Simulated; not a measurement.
# Quasiparticle gap of PtSSe/PtSSe (1T bilayer)

Wanted: the fundamental gap of PtSSe/PtSSe (1T bilayer) with a many-body correction, and what it costs.

Calculated with an electronic-structure code; PBEsol, then G0W0 on it, plane waves, PAW.

**1. The starting structure**

The cell holds 6 atoms: 2 Pt, 2 S and 2 Se. Its edges and angles: a = 3.660 Å, b = 3.660 Å, c = 43.500 Å, α = 90.0°, β = 90.0°, γ = 120.0°. Regions: layer 1 (PtSSe), 3 atoms (1 Pt, 1 S and 1 Se); layer 2 (PtSSe), 3 atoms (1 Pt, 1 S and 1 Se). Vacuum lies along c.

The start is a generated structure, not a measured one. At the settings of the band run the largest force is still 0.08 eV/Å. Spin-orbit coupling is left out unless a step names it. The Coulomb interaction is cut off across the vacuum.

**2. Relaxation**

A relaxation at this level of theory: leftover forces would pass straight into the levels.

This step: DFT, PBEsol-D3(BJ), plane waves, PAW; PAW set soft_1.

Contents of input.yaml:

```yaml
crystal:
  lattice:
    - [3.66, 0.0, 0.0]
    - [-1.83, 3.1696529779, 0.0]
    - [0.0, 0.0, 43.5]
  atoms:
    - { symbol: Pt, position: [0.0, 0.0, 0.4355172414] }
    - { symbol: S, position: [0.3333333333, 0.6666666667, 0.4649425288] }
    - { symbol: Se, position: [0.6666666667, 0.3333333333, 0.406091954] }
    - { symbol: Pt, position: [0.6666666667, 0.3333333333, 0.5644827586] }
    - { symbol: S, position: [0.0, 0.0, 0.593908046] }
    - { symbol: Se, position: [0.3333333333, 0.6666666667, 0.5350574712] }
  periodic: [true, true, false]
kpoints:
  mp_grid: { grid: [6, 6, 1] }
hamiltonian:
  xc: pbesol
  dispersion: d3bj
  pseudopotentials: { kind: paw, paw: { folder: soft_1 }, xc_functional: pbe }
scf:
  occupations: { method: fermi_dirac, width: 0.02 }
relax:
  f_tol: 0.01
  max_steps: 100
  cell: {}
```

Run with:

```
$ dft run input.yaml --threads 8 --pin off --max-ram 17510MiB --backend cpu --events-out ev --progress --plain --runs-dir out
```

Numbers of over 12 decimals in the logs are rounded to 6 here.

What it wrote:

```text
Engine: dft, aarch64-unknown-linux-gnu
Pseudopotentials: kind: paw
Pseudopotential: Pt, paw, valence charge 18, recommended cutoff 420 eV (normal), soft_1/Pt.paw
Pseudopotential: S, paw, valence charge 6, recommended cutoff 420 eV (normal), soft_1/S.paw
Pseudopotential: Se, paw, valence charge 16, recommended cutoff 420 eV (normal), soft_1/Se.paw
Functional definition: PBEsol
  exchange = pbesol_x
  correlation = pbesol_c
Crystal: 6 atoms, lattice volume = 504.640 Å³
Basis set: ecut = 420 eV, 9769 PW (Γ), exchange–correlation on 50×50×600 points (8 copies of the dense FFT grid, shifted against one another)
Bands: 48, of which v1, the nominal top of the filled ones, is band 40 counted from 1 (39 counted from 0)
Symmetry: 6 space group operations
Space group: P3m1 (ITA 156), of the structure as read, at distance tolerance 8.0e-5 Å
k-points: 7 of 36 (time reversal used)
Non-local potential: Pt, projectors of the file, l = 0: 3, l = 1: 2, l = 2: 2, l = 3: 1
Non-local potential: S, projectors of the file, l = 0: 2, l = 1: 2, l = 2: 1
Non-local potential: Se, projectors of the file, l = 0: 2, l = 1: 2, l = 2: 3, l = 3: 1
PAW form: soft (Blöchl's): semilocal exchange-correlation on the pseudo side does not see the compensation charge
PAW frozen core: Pt, regenerated for the run's functional, and the local potential with it (the file was generated under x = pbe(κ = 0.804, μ = 0.219515), c = pbe(β = 0.066725))
PAW frozen core: S, regenerated for the run's functional, and the local potential with it (the file was generated under x = pbe(κ = 0.804, μ = 0.219515), c = pbe(β = 0.066725))
PAW frozen core: Se, regenerated for the run's functional, and the local potential with it (the file was generated under x = pbe(κ = 0.804, μ = 0.219515), c = pbe(β = 0.066725))
PAW one-centre angular grid: Pt, 590 points (default); XC on 64 Gauss nodes
PAW one-centre angular grid: S, 110 points (default); XC on 64 Gauss nodes
PAW one-centre angular grid: Se, 590 points (default); XC on 64 Gauss nodes
Initial density: superposition of atomic densities (neutral atoms: chi_scale 0, normalization atom)
Initial wavefunctions: pseudopotential atomic-orbital guess
Functional: x = pbesol(κ = 0.804, μ = 0.123457), c = pbesol(β = 0.046)
SCF iter   1: F=—  HF=-37394.806585 eV  |F-HF|=—  |Δ(HF+E_count)|=         —  Δρ=4.34e-2  dr2=1.18e1  ethr=3.10e-3  ⟨swp⟩=17.0  Hψ=2246  notcnv=0
preconditioner: auto → Resta (q_TF=auto, 2.007 Å⁻¹)  ε∞=2.5  [insulator: Δε(μ)=1.269 eV  Ē_g=8.945 eV  σ=0.020 eV  W_gap=1.00  n_scr=56 (ndim 8)  ℏωp=11.0 eV  f_vac=0.730  D(μ)=0.00/eV (n_scr^D=0)  ε∞_Penn≈2.5  vacuum switching on, ρ_ref=5.8e-3 e/Å³]
SCF iter   2: F=—  HF=-37394.278880 eV  |F-HF|=—  |Δ(HF+E_count)|=   5.28e-1  Δρ=2.96e-2  dr2=2.90e1  ethr=3.10e-3  ⟨swp⟩=4.7  Hψ=948  notcnv=0  defer=26  recentre
preconditioner: auto → LDOS  [insulator: Δε(μ)=0.094 eV  Ē_g=9.115 eV  σ=0.020 eV  W_gap=0.83  n_scr=56 (ndim 8)  ℏωp=11.0 eV  f_vac=0.732  D(μ)=3.06/eV (n_scr^D=14)  ε∞_Penn≈2.4  β→1.0]
SCF iter   3: F=—  HF=-37392.830133 eV  |F-HF|=—  |Δ(HF+E_count)|=    1.45e0  Δρ=1.59e-2  dr2=1.34e0  ethr=3.10e-3  ⟨swp⟩=4.1  Hψ=819  notcnv=0  defer=18
SCF iter   4: F=—  HF=-37392.693736 eV  |F-HF|=—  |Δ(HF+E_count)|=   1.36e-1  Δρ=6.63e-3  dr2=4.58e-1  ethr=1.67e-3  ⟨swp⟩=2.9  Hψ=577  notcnv=0  defer=23
SCF iter   5: F=—  HF=-37392.617906 eV  |F-HF|=—  |Δ(HF+E_count)|=   7.58e-2  Δρ=8.97e-4  dr2=1.12e-2  ethr=5.72e-4  ⟨swp⟩=3.1  Hψ=556  notcnv=0  defer=23
SCF iter   6: F=—  HF=-37392.619232 eV  |F-HF|=—  |Δ(HF+E_count)|=   1.33e-3  Δρ=4.98e-4  dr2=8.16e-3  ethr=1.39e-5  ⟨swp⟩=4.1  Hψ=849  notcnv=0  defer=19
SCF iter   7: F=—  HF=-37392.618661 eV  |F-HF|=—  |Δ(HF+E_count)|=   5.70e-4  Δρ=2.36e-4  dr2=1.82e-4  ethr=1.02e-5  ⟨swp⟩=2.4  Hψ=424  notcnv=0  defer=19
SCF iter   8: F=—  HF=-37392.618689 eV  |F-HF|=—  |Δ(HF+E_count)|=   2.76e-5  Δρ=1.13e-4  dr2=1.96e-4  ethr=2.27e-7  ⟨swp⟩=4.1  Hψ=806  notcnv=0  defer=19
SCF iter   9: F=—  HF=-37392.618702 eV  |F-HF|=—  |Δ(HF+E_count)|=   1.26e-5  Δρ=2.13e-5  dr2=5.61e-6  ethr=2.27e-7  ⟨swp⟩=2.3  Hψ=414  notcnv=0  defer=19
SCF iter  10: F=—  HF=-37392.618654 eV  |F-HF|=—  |Δ(HF+E_count)|=   4.76e-5  Δρ=7.62e-6  dr2=9.03e-7  ethr=7.02e-9  ⟨swp⟩=3.1  Hψ=619  notcnv=0  defer=19
SCF iter  11: F=—  HF=-37392.618654 eV  |F-HF|=—  |Δ(HF+E_count)|=   1.23e-7  Δρ=3.13e-6  dr2=3.42e-7  ethr=1.13e-9  ⟨swp⟩=3.1  Hψ=618  notcnv=0  defer=19
SCF iter  12: F=-37392.618654 eV  HF=-37392.618654 eV  |F-HF|=4.69e-9  |Δ(HF+E_count)|=   2.05e-8  Δρ=9.38e-7  dr2=3.01e-8  ethr=1.25e-10  ⟨swp⟩=6.0  Hψ=1637  notcnv=0
SCF 1 converged in 12 iterations: F = -37392.618654 eV  dr2 = 3.01e-8
  greatest PAW one-centre occupation: 1.000 electrons in one spin orbital (limit 2), on the Pt atom at site 3 (counted from 0), in its partial waves of l = 0
relax step   1: F+E_penalty+E_count = -37392.61865415 eV  Δ(F+E_penalty+E_count) = +0.000e0 eV  max|allowed force component| = 1.288e0 eV/Å  Δτ_max = 0.0000 Å  P = -6.348 N/m  Ω = 504.640 Å³  fix = [c, alpha, beta]  reactions: c -0.000 N/m  (12 SCF iters, dr2 threshold 1.00e-7 eV, accepted)
[... from here on, the SCF cycles and remarks between the steps are left out ...]
relax step   2: F+E_penalty+E_count = -37392.80444087 eV  Δ(F+E_penalty+E_count) = -1.858e-1 eV  max|allowed force component| = 4.396e-1 eV/Å  Δτ_max = 0.1905 Å  P = +0.658 N/m  Ω = 493.098 Å³  energy of the carried Pulay correction = +6.971e-4 eV  fix = [c, alpha, beta]  reactions: c +0.000 N/m  (10 SCF iters, dr2 threshold 6.00e-7 eV, accepted)
relax step   3: F+E_penalty+E_count = -37392.83116731 eV  Δ(F+E_penalty+E_count) = -2.673e-2 eV  max|allowed force component| = 9.866e-2 eV/Å  Δτ_max = 0.0862 Å  P = -1.014 N/m  Ω = 490.290 Å³  energy of the carried Pulay correction = +8.692e-4 eV  fix = [c, alpha, beta]  reactions: c -0.000 N/m  (10 SCF iters, dr2 threshold 6.00e-7 eV, accepted)
relax step   4: F+E_penalty+E_count = -37392.83147754 eV  Δ(F+E_penalty+E_count) = -3.102e-4 eV  max|allowed force component| = 1.173e-1 eV/Å  Δτ_max = 0.0893 Å  P = +0.249 N/m  Ω = 483.520 Å³  energy of the carried Pulay correction = +1.288e-3 eV  fix = [c, alpha, beta]  (10 SCF iters, dr2 threshold 6.00e-7 eV, rejected (line search))
relax step   5: F+E_penalty+E_count = -37392.83702266 eV  Δ(F+E_penalty+E_count) = -5.855e-3 eV  max|allowed force component| = 1.558e-2 eV/Å  Δτ_max = 0.0253 Å  P = -0.133 N/m  Ω = 485.197 Å³  energy of the carried Pulay correction = +1.184e-3 eV  fix = [c, alpha, beta]  reactions: c -0.000 N/m  (16 SCF iters, accepted)
relax step   6: F+E_penalty+E_count = -37392.83707473 eV  Δ(F+E_penalty+E_count) = -5.207e-5 eV  max|allowed force component| = 1.831e-2 eV/Å  Δτ_max = 0.0035 Å  P = +0.066 N/m  Ω = 484.768 Å³  energy of the carried Pulay correction = +1.210e-3 eV  fix = [c, alpha, beta]  reactions: c +0.000 N/m  (8 SCF iters, dr2 threshold 1.52e-8 eV, accepted)
relax step   7: F+E_penalty+E_count = -37392.83708929 eV  Δ(F+E_penalty+E_count) = -1.456e-5 eV  max|allowed force component| = 1.250e-4 eV/Å  Δτ_max = 0.0010 Å  P = +0.001 N/m  Ω = 484.899 Å³  energy of the carried Pulay correction = +1.202e-3 eV  fix = [c, alpha, beta]  reactions: c +0.000 N/m  (7 SCF iters, dr2 threshold 2.10e-8 eV, accepted)
relax step   8: F+E_penalty+E_count = -37392.83582992 eV  Δ(F+E_penalty+E_count) = +1.259e-3 eV  max|allowed force component| = 3.551e-4 eV/Å  Δτ_max = 0.0000 Å  P = +0.003 N/m  Ω = 484.899 Å³  fix = [c, alpha, beta]  reactions: c +0.000 N/m  stress off target by 3.18e-3 N/m on what of the cell is left free  SCF on the basis re-selected at this cell (its energy is not comparable with the rows above)  (10 SCF iters)
basis re-selected at this cell: Δ(F+E_penalty+E_count) = +1.259e-3 eV, ΔP = +0.003 N/m vs the last step (what re-selecting the basis moved, of the pressure what is left beyond the Pulay correction that the steps carried, after the strain that the cell walked since its last selection, with what the two solves' SCF thresholds leave and, on support functions, any second-order correction that the steps lacked; it is no measure of the basis error at this ecutwfc). The dense FFT grid was sized anew with the basis: this SCF ran on 24×24×300 points, the steps before it on 25×25×300, so part of this shift can come from that change (see relax.cell in the input reference). [rest of the remark cut]
SCF converged after 10 iterations
Free energy (F): -37392.835830 eV
Harris-Foulkes:  -37392.835830 eV  (|F-HF|=5.82e-11)
Internal energy: -37392.835830 eV  (E = F + TS)
E sigma→0 (E₀):  -37392.835830 eV
Fermi energy:    -5.083492 eV
--- Per-component energies (eV) ---
  E_band       = -2671.332236
  E_kinetic    = 1625.319637
  E_local      = -390761.596250  (includes V_loc(G=0)·N_el)
  E_nonlocal   = -222.245782
  E_hartree    = 194306.770041
  E_xc         = -807.015276
  E_vxc        = -887.376002  (∫ρ·V_xc dr)
  E_paw        = -24049.054287  (= ΣΔE_a)
  E_vpaw       = -1038.975779  (= ΣTr[D̂ρ^β])
  E_aug_tail   = 0.001515  (compensation charges beyond the density's cutoff)
  E_ewald      = 182513.944463
  E_disp       = -1.674757  (pairwise vdW)
  E_core_change = 2.714865  (= ΣΔE_core)
  E_smearing   = -0.000000  (= −TS)
  E_closure    = 0.000000  (closes the sum)
  Σ components = -37392.835830   (vs F -37392.835830, Δ=0.00e0)
--- Forces (eV/Å), atoms counted from 1 ---
  atom   1  Pt     0.00000000    -0.00000000    -0.00001429
  atom   2  S     -0.00000000     0.00000000     0.00035507
  atom   3  Se    -0.00000000     0.00000000    -0.00031625
  atom   4  Pt     0.00000000    -0.00000000     0.00002486
  atom   5  S     -0.00000000    -0.00000000     0.00026847
  atom   6  Se     0.00000000     0.00000000    -0.00031829
  max |Σ_I F_I| component: 4.31e-7 eV/Å
--- 2D stress c σ (N/m, compression-positive) ---
        0.003183      -0.000000       0.000000
       -0.000000       0.003183       0.000000
        0.000000       0.000000       0.000000
  P = ½ c Tr σ = 0.0032 N/m
--- Relaxed structure (7 steps of the walk, 6 accepted, 1 SCFs on fresh bases) ---
  F+E_penalty+E_count = -37392.83582992 eV   max|allowed force component| = 3.551e-4 eV/Å   (the final SCF, on the basis selected at the relaxed cell)
  cell:  # Å, volume = 484.8989 Å³
    - [3.587696, -2.675779948954468e-18, 0]
    - [-1.793848, 3.107036, 0]
    - [0, 0, 43.5]
  atoms:
    - { symbol: Pt, position: [-4.3661185520418415e-18, 0, 0.433294] }
    - { symbol: S, position: [0.333333, 0.666667, 0.460842] }
    - { symbol: Se, position: [0.666667, 0.333333, 0.402482] }
    - { symbol: Pt, position: [0.666667, 0.333333, 0.568826] }
    - { symbol: S, position: [5.047943273632514e-18, 0, 0.596479] }
    - { symbol: Se, position: [0.333333, 0.666667, 0.538077] }
```

Run time: 20 s. Hardware: 8 threads of Arm Neoverse V1, shared host; peak memory 1.1 GiB; 2.4 min of CPU time.

Step by step:

```tsv
step	energy less that of the first step (eV)	largest force component (eV/Å)	volume (Å³)
1	0.0000	1.2877	504.64
2	-0.1858	0.4396	493.10
3	-0.2125	0.0987	490.29
4	-0.2128	0.1173	483.52
5	-0.2184	0.0156	485.20
6	-0.2184	0.0183	484.77
7	-0.2184	0.0001	484.90
8*	-0.2172	0.0004	484.90
```

Relaxation steps marked * repeat the geometry before them on a plane-wave basis chosen anew for their cell, so energy and pressure can jump there. Relaxation step 4 was tried and not accepted.

Forces are held to the 6 operations that the run works with; a distortion that breaks them can't arise in this run.

```tsv
cell as run	before	after	change
a (Å)	3.660	3.588	-2.0 %
b (Å)	3.660	3.588	-2.0 %
```

The atoms that moved most (Å, along periodic axes as changes of fractional coordinates times the final cell, across vacuum about the mean position):

```tsv
atom	dx	dy	dz	length
Pt4	0.000	0.000	0.189	0.189
S2	0.000	0.000	-0.178	0.178
Se3	0.000	0.000	-0.157	0.157
Se6	0.000	0.000	0.131	0.131
S5	0.000	0.000	0.112	0.112
Pt1	0.000	0.000	-0.097	0.097
```

Final coordinates:

```xyz
6
Lattice="3.5877 0.0000 0.0000 -1.7938 3.1070 0.0000 0.0000 0.0000 43.5000" Properties=species:S:1:pos:R:3
Pt    0.0000    0.0000   18.8483
S     0.0000    2.0714   20.0466
Se    1.7938    1.0357   17.5080
Pt    1.7938    1.0357   24.7439
S     0.0000    0.0000   25.9468
Se    0.0000    2.0714   23.4063
```

**3. Bands along the symmetry lines**

The cheap functional maps the bands first; the places of the edges decide which points the dearer methods must see.

This step: DFT, PBEsol, plane waves, PAW; PAW set soft_1.

The cell differs from the one that the last finished run ended in (c 43.500 → 40.100 Å).

Contents of input.yaml:

```yaml
crystal:
  lattice:
    - [3.5876961505, 0.0, 0.0]
    - [-1.7938480753, 3.1070360074, 0.0]
    - [0.0, 0.0, 40.1]
  atoms:
    - { symbol: Pt, position: [0.0, 0.0, 0.4282011685] }
    - { symbol: S, position: [0.3333333333, 0.6666666667, 0.4580853978] }
    - { symbol: Se, position: [0.6666666667, 0.3333333333, 0.3947773364] }
    - { symbol: Pt, position: [0.6666666667, 0.3333333333, 0.5752254939] }
    - { symbol: S, position: [0.0, 0.0, 0.6052226636] }
    - { symbol: Se, position: [0.3333333333, 0.6666666667, 0.5418687614] }
  periodic: [true, true, false]
kpoints:
  mp_grid: { grid: [6, 6, 1] }
  band_path:
    path:
      - [0, 0, 0]
      - [0.5, 0, 0]
      - [0.3333333333333, 0.3333333333333, 0]
      - [0, 0, 0]
    npoints: 10
hamiltonian:
  xc: pbesol
  pseudopotentials: { kind: paw, paw: { folder: soft_1 }, xc_functional: pbe }
scf:
  occupations: { method: fermi_dirac, width: 0.02 }
  n_extra_bands: 6
output:
  eigenvalues: true
  forces: true
  stress: true
  write_density: true
  write_potential: true
  elf: true
  volumetric_format: npy
```

What it wrote:

```text
[...]
Crystal: 6 atoms, lattice volume = 446.999 Å³
Basis set: ecut = 420 eV, 8577 PW (Γ), exchange–correlation on 48×48×540 points (8 copies of the dense FFT grid, shifted against one another)
Bands: 46, of which v1, the nominal top of the filled ones, is band 40 counted from 1 (39 counted from 0)
Symmetry: 6 space group operations
[...]
k-points: 7 of 36 (time reversal used)
[...]
SCF iter   1: F=—  HF=-37393.384103 eV  |F-HF|=—  |Δ(HF+E_count)|=         —  Δρ=4.62e-2  dr2=1.12e1  ethr=3.10e-3  ⟨swp⟩=16.9  Hψ=2193  notcnv=0
[...]
SCF iter  13: F=-37391.161069 eV  HF=-37391.161069 eV  |F-HF|=2.17e-8  |Δ(HF+E_count)|=   7.86e-8  Δρ=1.91e-6  dr2=2.70e-8  ethr=1.25e-10  ⟨swp⟩=29.3  Hψ=3549  notcnv=0
SCF 1 converged in 13 iterations: F = -37391.161069 eV  dr2 = 2.70e-8
[...]
NSCF: frozen V_eff on 31 k-points
WARN: The input density's exchange-correlation potential varies sharply where the density is thin. Do not read a vacuum level from v_tot or v_xc, or from such a field of the output density. On a cell that repeats whose density bears no net charge and no dipole along the vacuum's axis use v_es (v_loc + v_h of the components); under efield.dipole_correction with no amplitude use v_es + v_field, which holds any external [...]
SCF converged after 13 iterations
Free energy (F): -37391.161069 eV
[...]
Internal energy: -37391.161069 eV  (E = F + TS)
E sigma→0 (E₀):  -37391.161069 eV
Fermi energy:    -5.083582 eV
[...]
--- Forces (eV/Å), atoms counted from 1 ---
  atom   1  Pt     0.00000000    -0.00000000    -0.07651058
  atom   2  S      0.00000000     0.00000000    -0.03888529
  atom   3  Se    -0.00000000     0.00000000    -0.06931483
  atom   4  Pt    -0.00000000    -0.00000000     0.07748674
  atom   5  S     -0.00000000     0.00000000     0.05543770
  atom   6  Se    -0.00000000     0.00000000     0.05174518
  max |Σ_I F_I| component: 4.11e-5 eV/Å
--- 2D stress c σ (N/m, compression-positive) ---
        2.484480       0.000000       0.000000
        0.000000       2.484480       0.000000
        0.000000       0.000000       0.000000
  P = ½ c Tr σ = 2.4845 N/m
--- Band table (eV; the first three rows and the last of 7) ---
  k-point 0: bands = [... 36 lower, -6.4058, -6.0312, -5.8300, -5.8300, -3.0797, -3.0797, -2.4992 (-2.4992°), -2.4992 (-2.4992°), ... 2 higher]
  k-point 1: bands = [... 36 lower, -6.4101, -5.8354, -5.7226, -5.5916, -4.4479, -3.8327, -3.4477, -2.8663, ... 2 higher]
  k-point 2: bands = [... 36 lower, -7.1587, -6.7711, -6.5860, -6.1779, -4.3402, -3.5714, -3.5066, -2.9198, ... 2 higher]
  k-point 6: bands = [... 36 lower, -7.3164, -7.1925, -6.5850, -6.4702, -4.5996, -4.0872, -4.0431, -3.4292, ... 2 higher]
  ° read free of the cell's end (the report's vacuum.weakly_bound_levels)
```

It took 8 s on 8 threads; peak memory 1.4 GiB; 61 s of CPU time.

In the SCF lines HF is the Harris–Foulkes energy and dr2 the Hartree energy of the density residual, in eV; the loop may stop once dr2 is under the threshold and the program's other checks hold. Hψ counts applications of the Hamiltonian.

Numbers from this step:

| Property | Result |
| --- | --- |
| filled bands | 40 |
| gap | 0.8285 eV |
| valence top at | k = (0.100, 0.100, 0.000) |
| conduction bottom at | k = (0.250, 0.000, 0.000) |
| least direct gap | 0.9606 eV |
| cell height | 40.1 Å |
| thickness between outer atoms | 8.439 Å |
| ionisation potential (top face) | 6.197 eV |
| electron affinity (top face) | 5.369 eV |

The gap is indirect, with the least direct gap 0.13 eV higher.

The electronic bands at the labelled points (eV, zero at the top of the highest nominally filled band):

```tsv
point	band 37	band 38	band 39	band 40	band 41	band 42	band 43	band 44
Γ	-0.84	-0.47	-0.27	-0.27	2.48	2.48	3.06	3.06
halfway	-1.10	-0.54	-0.53	-0.24	0.83	1.56	2.00	2.59
M	-2.27	-2.11	-1.95	-1.54	1.95	2.19	2.60	2.78
halfway	-2.08	-1.73	-1.26	-0.99	1.30	1.80	1.89	2.45
K	-1.76	-1.63	-1.02	-0.91	0.96	1.47	1.52	2.13
halfway	-1.15	-0.94	-0.51	-0.07	1.12	1.29	1.79	2.00
Γ	-0.84	-0.47	-0.27	-0.27	2.48	2.48	3.06	3.06
```

ELF in the ca plane at fractional y = 0.000, with atoms of Pt and S within 0.2 Å of it. It is the smooth field of the valence electrons, not physical close to the nuclei.

Ten even steps from '0' (0.00) to '9' (0.94), each cell a mean:
```
00000000000000001245665421000000000025732799
00000000000000112333553221100001121124788998
00000000000012345543333454310034554322466664
00000000000124677653224666520157776433222110
00000000000125677653124677620157776433321000
00000000000013566653223566410146665322344432
00000000000001234433443333100013333223688887
00000000000000011234554321000000000125865899
00000000000000001356666521000000000026610699
```
Columns run along c (16.0 Å, from fractional 0.24 to 0.64 of the cell), rows up along a (3.6 Å). Atoms in or near the plane, at fractional coordinates: Pt at (0.43, 0.00), S at (0.61, 0.00).

Electrostatic potential energy in the ca plane at fractional y = 0.000, with atoms of Pt and S within 0.2 Å of it. With pseudopotentials it is smooth inside the atoms' cores, unlike the true potential.

Ten even steps from '0' (-52 eV) to '9' (-1 eV), each cell a mean:
```
99999999999999999850000599999999999998301169
99999999999999999973114899999999999998743589
99999999999999999888778899999999999888888999
99999999999999998889999889999999888877899999
99999999999999988789999888999999878777899999
99999999999999998888888889999999888888899999
99999999999999999986447899999999999998876899
99999999999999999960001799999999999998511379
99999999999999999840000589999999999998212159
```
Columns run along c (16.0 Å, from fractional 0.24 to 0.64 of the cell; values clipped at the 3rd and 97th percentile), rows up along a (3.6 Å). Atoms in or near the plane, at fractional coordinates: Pt at (0.43, 0.00), S at (0.61, 0.00).

(Part 1 of 2 ends here.)

[Paths, hosts, dates, memory and timing lines, banners, echoed tables and standing remarks are left out of the program output.]

[Logs are printed without paths, hosts, clocks, repeated set-up lines and the standing remarks that a program may print on its own settings, such as how far it seeks lower states.]

[Runs of the session that timed out or met a known fault of the program may be left out.]

[Cells called generated may have been cut or substituted from an entry of the Crystallography Open Database or the Materials Project.]

[Hosts, paths, dates, database ids (printed as entryN), source tags and the programs' standing remarks are cut or masked in the printed files.]
